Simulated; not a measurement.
# Sr on Be(0001): change of the work function, part 3 of 5

Wanted: Δφ(θ) for Sr/Be(0001), starting from the bridge site.

Plane-wave DFT, PBE, built-in PAW (the session's first sound run).

So far, work function, upper face (eV): step 2 (the clean slab) 5.30.

## Step 3: Adsorbate added, k-mesh 5×5×1, coverage 0.111 ML (continued)

Running mean over 1.794 Å of the planar mean; the ramp of the sawtooth is left out. Table of electron's electrostatic potential energy less the Fermi level by z:

z (Å), electron's electrostatic potential energy less the Fermi level (eV) and a bar from the least value:
```
      3.5       5.32 ##############################
      4.0       5.32 ##############################
      4.5       5.32 ##############################
      5.0       5.32 ##############################
      5.5       5.32 ##############################
      6.0       5.29 ##############################
      6.5       5.19 ##############################
      7.0       4.83 #############################
      7.5       3.56 ##########################
      8.0       0.04 #################
      8.5      -4.19 ######
      9.0      -5.92 #
      9.5      -6.25 #
     10.0      -6.33 
     10.5      -6.40 
     11.0      -6.43 
     11.5      -6.45 
     12.0      -6.45 
     12.5      -6.43 
     13.0      -6.33 
     13.5      -6.16 #
     14.0      -6.18 #
     14.5      -5.91 #
     15.0      -4.10 ######
     15.5      -0.87 ##############
     16.0      -0.08 ################
     16.5      -1.08 ##############
     17.0      -1.62 ############
     17.5      -1.07 ##############
     18.0       0.33 #################
     18.5       1.20 ###################
     19.0       1.55 ####################
     19.5       1.74 #####################
     20.0       1.85 #####################
     20.5       1.91 #####################
     21.0       1.95 #####################
     21.5       1.97 #####################
     22.0       1.98 #####################
     22.5       1.98 #####################
     23.0       1.99 #####################
```

The relaxation took 11 steps and lowered the energy by 0.34 eV; the largest force on the free atoms ends at 0.0044 eV/Å.

The covered face has 1.99 eV, -3.31 eV against the clean one; the bare back face has moved by +0.02 eV, a measure of how thin the slab is.

## Step 4: Adsorbate added, k-mesh 8×8×1, coverage 0.25 ML

System of this step: Sr/Be(0001). The cell holds 17 atoms: 16 Be and 1 Sr. Cell: a = 4.580 Å, b = 4.580 Å, c = 26.261 Å, α = 90.0°, β = 90.0°, γ = 60.0°. Vacuum lies along c.

Another coverage, to see how the dipoles act on each other as their distance changes.

Contents of input.yaml:

```yaml
crystal:
  lattice:
    - [4.58, 0.0, 0.0]
    - [2.29, 3.9663963494, 0.0]
    - [0.0, 0.0, 26.2614377783]
  atoms:
    - { symbol: Be, position: [0.3333333333, 0.3333333333, 0.3427078165] }
    - { symbol: Be, position: [0.0, 0.0, 0.4110290949] }
    - { symbol: Be, position: [0.3333333333, 0.3333333333, 0.4795851498] }
    - { symbol: Be, position: [0.0, 0.0, 0.549420982] }
    - { symbol: Be, position: [0.3333333333, 0.8333333333, 0.3427078165] }
    - { symbol: Be, position: [0.0, 0.5, 0.4110290949] }
    - { symbol: Be, position: [0.3333333333, 0.8333333333, 0.4795851498] }
    - { symbol: Be, position: [0.0, 0.5, 0.549420982] }
    - { symbol: Be, position: [0.8333333333, 0.3333333333, 0.3427078165] }
    - { symbol: Be, position: [0.5, 0.0, 0.4110290949] }
    - { symbol: Be, position: [0.8333333333, 0.3333333333, 0.4795851498] }
    - { symbol: Be, position: [0.5, 0.0, 0.549420982] }
    - { symbol: Be, position: [0.8333333333, 0.8333333333, 0.3427078165] }
    - { symbol: Be, position: [0.5, 0.5, 0.4110290949] }
    - { symbol: Be, position: [0.8333333333, 0.8333333333, 0.4795851498] }
    - { symbol: Be, position: [0.5, 0.5, 0.549420982] }
    - { symbol: Sr, position: [0.25, 0.0, 0.6572921835] }
kpoints:
  mp_grid: { grid: [8, 8, 1] }
hamiltonian:
  xc: pbe
scf:
  occupations: { method: fermi_dirac, width: 0.1 }
  convergence: { dr2_threshold: 1.0e-08 }
efield:
  axis: 3
  dipole_correction: true
  ramp_position: 0.97
  ramp_width: 0.06
relax:
  f_tol: 0.02
  max_steps: 60
  constraints: [{ sites: [0, 1, 4, 5, 8, 9, 12, 13] }]
output:
  bader: true
  dos: { projected: true, e_range: [-8, 4] }
  write_potential: true
  write_density: true
  volumetric_format: npy
  elf: true
```

Launch:

```console
> dft run input.yaml --threads 4 --pin off --max-ram 6144MiB --backend cpu --events-out ev --progress --plain --runs-dir out
```

Numbers of over 12 decimals in the logs are rounded to 6 here.

The log of the run:

```text
[...]
Crystal: 17 atoms, lattice volume = 477.068 Å³
Basis set: ecut = 420 eV, 9381 PW (Γ), exchange–correlation on 64×64×360 points (8 copies of the dense FFT grid, shifted against one another)
Bands: 38, of which v1, the nominal top of the filled ones, is band 21 counted from 1 (20 counted from 0)
Symmetry: 2 space group operations
[...]
k-points: 21 of 64 (time reversal used)
[...]
SCF iter   1: F=—  HF=-5025.472613 eV  |F-HF|=—  |Δ(HF+E_count)|=         —  Δρ=2.90e-3  dr2=2.00e0  ethr=1.77e-3  p=0.306 e·Å  D=1.16e-1 V/Å  ΔV_dip=-3.05 eV  dr2_dipole=1.31e0  V_vac-E_F(+/−)=2.43/5.48 eV  ⟨swp⟩=13.6  Hψ=7571  notcnv=0  defer=61
[...]
SCF iter   9: F=-5025.398609 eV  HF=-5025.398609 eV  |F-HF|=2.64e-10  |Δ(HF+E_count)|=   8.30e-9  Δρ=4.52e-7  dr2=3.17e-9  ethr=2.38e-11  p=0.214 e·Å  D=8.13e-2 V/Å  ΔV_dip=-2.13 eV  dr2_dipole=3.53e-10  V_vac-E_F(+/−)=3.10/5.24 eV  ⟨swp⟩=22.0  Hψ=7109  notcnv=0
SCF 1 converged in 9 iterations: F = -5025.398609 eV  dr2 = 3.17e-9
[...]
relax step   1: F+E_penalty+E_count = -5025.39860858 eV  Δ(F+E_penalty+E_count) = +0.000e0 eV  max|allowed force component| = 3.728e-1 eV/Å  Δτ_max = 0.0000 Å  (9 SCF iters, accepted)
[...]
SCF iter   9: F=-5025.450984 eV  HF=-5025.450984 eV  |F-HF|=3.65e-9  |Δ(HF+E_count)|=   4.19e-8  Δρ=5.76e-7  dr2=4.34e-9  ethr=2.38e-11  p=0.215 e·Å  D=8.17e-2 V/Å  ΔV_dip=-2.15 eV  dr2_dipole=5.10e-11  V_vac-E_F(+/−)=3.09/5.23 eV  ⟨swp⟩=18.5  Hψ=6596  notcnv=0
SCF 2 converged in 9 iterations: F = -5025.450984 eV  dr2 = 4.34e-9
relax step   2: F+E_penalty+E_count = -5025.45098382 eV  Δ(F+E_penalty+E_count) = -5.238e-2 eV  max|allowed force component| = 1.888e-1 eV/Å  Δτ_max = 0.1922 Å  (9 SCF iters, accepted)
SCF iter   1: F=—  HF=-5025.461918 eV  |F-HF|=—  |Δ(HF+E_count)|=         —  Δρ=8.55e-4  dr2=8.88e-3  ethr=1.88e-4  p=0.215 e·Å  D=8.17e-2 V/Å  ΔV_dip=-2.15 eV  dr2_dipole=4.58e-4  V_vac-E_F(+/−)=3.09/5.23 eV  ⟨swp⟩=4.6  Hψ=2477  notcnv=0  defer=92
[...]
SCF iter   9: F=-5025.459945 eV  HF=-5025.459945 eV  |F-HF|=4.13e-10  |Δ(HF+E_count)|=   6.20e-9  Δρ=2.93e-7  dr2=1.79e-9  ethr=2.38e-11  p=0.216 e·Å  D=8.18e-2 V/Å  ΔV_dip=-2.15 eV  dr2_dipole=1.83e-10  V_vac-E_F(+/−)=3.09/5.23 eV  ⟨swp⟩=17.1  Hψ=6143  notcnv=0
SCF 3 converged in 9 iterations: F = -5025.459945 eV  dr2 = 1.79e-9
relax step   3: F+E_penalty+E_count = -5025.45994469 eV  Δ(F+E_penalty+E_count) = -8.961e-3 eV  max|allowed force component| = 4.254e-2 eV/Å  Δτ_max = 0.0373 Å  (9 SCF iters, accepted)
SCF iter   1: F=—  HF=-5025.460370 eV  |F-HF|=—  |Δ(HF+E_count)|=         —  Δρ=3.41e-4  dr2=6.56e-4  ethr=9.96e-5  p=0.216 e·Å  D=8.18e-2 V/Å  ΔV_dip=-2.15 eV  dr2_dipole=6.43e-5  V_vac-E_F(+/−)=3.09/5.23 eV  ⟨swp⟩=4.9  Hψ=2499  notcnv=0  defer=95
[...]
SCF iter   7: F=-5025.460517 eV  HF=-5025.460517 eV  |F-HF|=3.82e-9  |Δ(HF+E_count)|=   2.72e-8  Δρ=3.74e-7  dr2=1.29e-9  ethr=2.38e-11  p=0.216 e·Å  D=8.18e-2 V/Å  ΔV_dip=-2.15 eV  dr2_dipole=2.60e-10  V_vac-E_F(+/−)=3.09/5.23 eV  ⟨swp⟩=16.6  Hψ=7218  notcnv=0
SCF 4 converged in 7 iterations: F = -5025.460517 eV  dr2 = 1.29e-9
relax step   4: F+E_penalty+E_count = -5025.46051742 eV  Δ(F+E_penalty+E_count) = -5.727e-4 eV  max|allowed force component| = 5.184e-3 eV/Å  Δτ_max = 0.0456 Å  (7 SCF iters, accepted)
[...]
SCF converged after 7 iterations
Free energy (F): -5025.460517 eV
[...]
Internal energy: -5025.308991 eV  (E = F + TS)
E sigma→0 (E₀):  -5025.384754 eV
Entropy (-TS):   -0.151526 eV (-8.913 meV/atom)
Fermi energy:    0.053403 eV
Dipole field:    D = 0.081758 V/Å  (p = 0.215551 e·Å, saw-weighted, corrected)
Work function:   Φ+ = 3.0872 eV   Φ− = 5.2343 eV
[...]
--- Forces (eV/Å), atoms counted from 1 ---
  atom   1  Be    -0.00052061     0.01056726    -0.10950135
  atom   2  Be    -0.01078337     0.01671692     0.08312430
  atom   3  Be     0.00164159    -0.00022974     0.00147882
  atom   4  Be     0.00053975     0.00369179     0.00087402
  atom   5  Be     0.00000000    -0.01393183    -0.13152686
  atom   6  Be     0.00000000    -0.01919569     0.16053542
  atom   7  Be     0.00000000    -0.00133612    -0.00013218
  atom   8  Be     0.00000000    -0.00518369     0.00264533
  atom   9  Be     0.00052061     0.01056726    -0.10950135
  atom  10  Be     0.01078337     0.01671692     0.08312430
  atom  11  Be    -0.00164159    -0.00022974     0.00147882
  atom  12  Be    -0.00053975     0.00369179     0.00087402
  atom  13  Be     0.00000000    -0.00631542    -0.13054067
  atom  14  Be     0.00000000    -0.02009213     0.15379088
  atom  15  Be     0.00000000     0.00050783    -0.00143238
  atom  16  Be     0.00000000     0.00225073    -0.00061844
  atom  17  Sr     0.00000000     0.00180389    -0.00466784
  max |Σ_I F_I| component: 4.82e-6 eV/Å
--- Band table (eV; the first three rows and the last of 21) ---
  k-point 0: bands = [... 17 lower, -2.0260, -1.8293, -1.8240, -1.8209, -0.9520, 1.1708, 2.1882, 2.2036, ... 13 higher]
  k-point 1: bands = [... 17 lower, -1.7952, -1.6190, -1.6163, -1.2335, -0.8060, 1.2803, 1.9968, 2.1860, ... 13 higher]
  k-point 2: bands = [... 17 lower, -1.5968, -0.8652, -0.8464, -0.6495, -0.3882, 1.4440, 1.5803, 2.3141, ... 13 higher]
  k-point 20: bands = [... 17 lower, -0.8355, -0.8009, -0.6361, -0.3953, 0.5467, 0.9598, 1.2219, 1.7090, ... 13 higher]
--- Relaxed structure (4 steps of the walk, 4 accepted, 0 SCFs on fresh bases) ---
  F+E_penalty+E_count = -5025.46051742 eV   max|allowed force component| = 5.184e-3 eV/Å
  atoms:
    - { symbol: Be, position: [0.333333, 0.333333, 0.3427078165] }
    - { symbol: Be, position: [0.0, 0.0, 0.4110290949] }
    - { symbol: Be, position: [0.332916, 0.334624, 0.480163] }
    - { symbol: Be, position: [0.000579323, -0.0015397, 0.547226] }
    - { symbol: Be, position: [0.33333333335, 0.8333333333, 0.3427078165] }
    - { symbol: Be, position: [0.0, 0.5, 0.4110290949] }
    - { symbol: Be, position: [0.333992, 0.832017, 0.479232] }
    - { symbol: Be, position: [-0.000348334, 0.500697, 0.551469] }
    - { symbol: Be, position: [0.833333, 0.333333, 0.3427078165] }
    - { symbol: Be, position: [0.5, 0.0, 0.4110290949] }
    - { symbol: Be, position: [0.832459, 0.334624, 0.480163] }
    - { symbol: Be, position: [0.500960, -0.0015397, 0.547226] }
    - { symbol: Be, position: [0.833333, 0.8333333333, 0.3427078165] }
    - { symbol: Be, position: [0.5, 0.5, 0.4110290949] }
    - { symbol: Be, position: [0.834026, 0.831948, 0.479807] }
    - { symbol: Be, position: [0.500513, 0.498974, 0.552101] }
    - { symbol: Sr, position: [0.243521, 0.012957, 0.651137] }
--- Bader charges: 17 sites ---
  site symbol  charge [e]  shift [e] shared [e]
     0     Be      0.0986     0.0000     0.0832
     1     Be      0.4631     0.0000    -0.0184
     2     Be      0.5466     0.0002     0.2421
     3     Be     -0.1620     0.0003    -0.2444
     4     Be      0.0034     0.0000    -0.0142
     5     Be      0.4856     0.0000     0.0627
     6     Be     -0.0062     0.0000    -0.5934
     7     Be      0.0784     0.0002     0.0784
     8     Be      0.0987     0.0000     0.0833
     9     Be      0.4635     0.0000    -0.0183
    10     Be      0.5461     0.0002     0.2416
    11     Be     -0.1618     0.0003    -0.2442
    12     Be      0.0523     0.0000     0.0357
    13     Be      0.5638     0.0000     0.0724
    14     Be     -0.0277     0.0005    -0.5807
    15     Be      0.1049     0.0002     0.1049
    16     Sr      0.7093     0.0000     0.7093
  maxima off the nuclei: 10, with 3.8566 electrons
[...]
charge, to which what the maxima have on the atom's side is counted
  estimated error of the sums over rays = 7.5e-4 e
```

Wall time 3.7 min (4 threads of Arm Neoverse V1, shared host); peak memory 0.94 GiB; 15 min of CPU time.

Step by step:

```
step  energy less that of the first step (eV)  largest force component (eV/Å)
   1                                   0.0000                          0.3728
   2                                  -0.0524                          0.1888
   3                                  -0.0613                          0.0425
   4                                  -0.0619                          0.0052
```

The run keeps the 2 symmetry operations that it works with, so distortions that break them were not tested.

The atoms that moved most (Å):

```
atom      dx      dy      dz  length
Sr17   0.000   0.051  -0.162   0.170
Be16   0.000  -0.004   0.070   0.071
 Be4  -0.001  -0.006  -0.058   0.058
Be12   0.001  -0.006  -0.058   0.058
 Be8   0.000   0.003   0.054   0.054
 Be3   0.001   0.005   0.015   0.016
Be11  -0.001   0.005   0.015   0.016
 Be7   0.000  -0.005  -0.009   0.011
```

Numbers from this step:

```
energy at zero smearing        : -5025.3848 eV
work function, upper face      : 3.087 eV
work function, lower face      : 5.234 eV
dipole along the normal        : 0.2156 e·Å
step between the vacuum levels : -2.147 eV
```

Running mean over 1.794 Å of the planar mean; the ramp of the sawtooth is left out. Electron's electrostatic potential energy less the Fermi level against z:

```
z (Å)  electron's electrostatic potential energy less the Fermi level (eV)
    4                                                                 5.23
    5                                                                 5.23
    6                                                                 5.20
    7                                                                 4.74
    8                                                              -0.0404
    9                                                                -6.00
   10                                                                -6.44
   11                                                                -6.54
   12                                                                -6.53
   13                                                                -6.46
   14                                                                -6.29
   15                                                                -4.39
   16                                                                -1.40
   17                                                                -6.91
   18                                                                -3.32
   19                                                                 1.78
   20                                                                 2.82
   21                                                                 3.04
   22                                                                 3.08
   23                                                                 3.09
```

The density of states has structure finer than the step of the table below, so its rows give means over 0.5 eV, whole bins alone (the curve runs from -8 to 1.98 eV). Peaks (eV: height): -3.58: 7.15, -3.37: 13.5, -2.08: 7.88, -1.56: 10.8, -0.96: 9.37, -0.78: 10.6, 1.35: 7.33.

Density of states against energy, zero at the Fermi level; means over each step:

```
energy (eV)  density of states (states/eV a cell)
       -7.5                                 0.898
       -7.0                                  2.32
       -6.5                                  3.19
       -6.0                                  2.68
       -5.5                                  3.16
       -5.0                                  2.86
       -4.5                                  4.60
       -4.0                                  2.45
       -3.5                                  5.78
       -3.0                                  3.30
       -2.5                                  3.94
       -2.0                                  5.90
       -1.5                                  4.87
       -1.0                                  6.61
       -0.5                                  4.85
        0.0                                  4.33
        0.5                                  2.40
        1.0                                  3.69
        1.5                                  4.43
```

Projected DOS per atom over height of the atomic layer and energy from the Fermi level. Layers: Be4 Be4 Be4 Be4 Sr from below.

Ten even steps from '_' (0.004 states/eV) to '@' (0.641 states/eV), each cell a mean:
```
__________
________..
________::
________++
________@@
..______%%
::::....**
::::....::
::::::::::
::....::--
::....::::
--::::--::
::....::--
::....::__
--------__
::..::::__
::::::::__
::::::::__
--::::--__
..::::..__
__......__
..--::..__
```
Columns: height of the atomic layer (Å) from 9 to 17.1 (not evenly spaced); rows upwards: energy from the Fermi level (eV) from -7.96 to 1.95.

Electrostatic potential energy in the ca plane at fractional y = 0.000, with atoms of Be and Sr within 0.2 Å of it. With pseudopotentials it is smooth inside the atoms' cores, unlike the true potential.

Ten even steps from '0' (-50 eV) to '9' (4 eV), each cell a mean:
```
99999984127899997313799998889999999999999999
99888887678988888767899999999999999999999999
99867899889876789989999999999999999999999999
99877898888887889888999999999999999999999999
99988985347888898535899999999999999999999999
99999973016899997202699988888999999999999999
99999984137899997313799864467899999999999999
99888887678888888767898620016899999999999999
99867899889876789989998500004789999999999999
99877898888887889888998610005899999999999999
99988986357888898535898741137899999999999999
99999973016899997202699877778999999999999999
```
Columns run along c (16.0 Å, from fractional 0.30 to 0.91 of the cell; values clipped at the 3rd and 97th percentile), rows up along a (4.6 Å). Atoms in or near the plane, at fractional coordinates: Be at (0.41, 0.00), Be at (0.55, 0.00), Be at (0.41, 0.50), Be at (0.55, 0.50), Sr at (0.65, 0.24).

ELF in the ca plane at fractional y = 0.000, with atoms of Be and Sr within 0.2 Å of it. It is the smooth field of the valence electrons, not physical close to the nuclei.

Ten even steps from '0' (0.00) to '9' (0.85), each cell a mean:
```
78998861004788885100353100100124432100000000
67877665446666676545664210113466642100000000
56654567776643466778765321246787643100000000
57765666666654566667764211134677643100000000
68988763125777876212454100001245542100000000
79999851003789985000242013321012332100000000
78998861004788885101441269984101221100000000
67877665446666676445741598898300111100000000
56654567777643466678841793289500011000000000
57765666666654566667741696499400111000000000
68988763125777876213541399997200121100000000
79999851003789985000242136752001222100000000
```
Columns run along c (16.0 Å, from fractional 0.30 to 0.91 of the cell), rows up along a (4.6 Å). Atoms in or near the plane, at fractional coordinates: Be at (0.41, 0.00), Be at (0.55, 0.00), Be at (0.41, 0.50), Be at (0.55, 0.50), Sr at (0.65, 0.24).

Valence density in the ca plane at fractional y = 0.000, with atoms of Be and Sr within 0.2 Å of it. It is the smooth field of the valence electrons, not physical close to the nuclei.

Ten steps, logarithmic in the rise over the least value, from '0' (0.0 e/Å³) to '9' (2.5 e/Å³), each cell a mean:
```
23455554445555555444433222321110000000000000
23455555555555555554432211111110000000000000
23455555555555555554432211111110000000000000
23455555555555555554432211111110000000000000
23455555445555555544432222221110000000000000
23455554345555555434433334432110000000000000
23455554445555555444443468874210000000000000
23455555555555555555444689997410000000000000
23455555555555555555444799998420000000000000
23455555555555555555444799997410000000000000
23455555455555555544443579986310000000000000
23455554345555555434433356653210000000000000
```
Columns run along c (16.0 Å, from fractional 0.30 to 0.91 of the cell), rows up along a (4.6 Å). Atoms in or near the plane, at fractional coordinates: Be at (0.41, 0.00), Be at (0.55, 0.00), Be at (0.41, 0.50), Be at (0.55, 0.50), Sr at (0.65, 0.24).

The relaxation took 4 steps and lowered the energy by 0.062 eV; the largest force on the free atoms ends at 0.0052 eV/Å.

By hand: a sheet of dipoles makes a step −p/(ε₀A) in the electron's potential. With e/ε₀ = 180.95 V·Å, p = 0.2156 e·Å and A = 18.17 Å², that is −180.95 × (0.2156) / 18.17 = -2.147 eV, and the two vacuum levels of the run differ by -2.147 eV.

The covered face has 3.09 eV, -2.21 eV against the clean one; the bare back face has moved by -0.07 eV, a measure of how thin the slab is.

## Step 5: Work function against coverage

This step: plane-wave DFT, PBE, built-in PAW; work function against coverage.

The runs are now put side by side.

Numbers from this step:

```yaml
work_function_of_the_clean_face: 5.298 eV
largest_change_of_the_work_function: -3.309 eV
```

Table of work function of the covered face by coverage:

```
coverage (adsorbates/nm²)  work function of the covered face (eV)
                     0.00                                    5.30
                     2.45                                    1.99
                     5.50                                    3.09
```

The dipole per adsorbate comes from the change of the cell's dipole. Coverage, by row:

```
coverage (1/nm²)  coverage (ML)  work function (eV)  change (eV)  dipole per adsorbate, positive end outwards (debye)  mean height of the added atoms over the highest substrate atom (Å)
           2.446         0.1111               1.988       -3.309                                                3.609                                                               2.334
           5.505           0.25               3.087        -2.21                                                 1.03                                                               2.601
```

(Part 3 of 5 ends here.)

[Logs are printed without paths, hosts, clocks, repeated set-up lines and the standing remarks that a program may print on its own settings, such as how far it seeks lower states.]

[Hosts, paths, dates, database ids (printed as entryN), source tags and the programs' standing remarks are cut or masked in the printed files.]

[Maps of the electrostatic potential energy from the program leave out the sawtooth potential of an applied field or a dipole correction, so their vacuum need not be flat; planar profiles and work functions include it.]

[The density of states shown here was stored with 400 of the rows of the run's finer table, so its peaks can read low, often by over a quarter, or be missed, and its means over a window can be off by a tenth or more.]
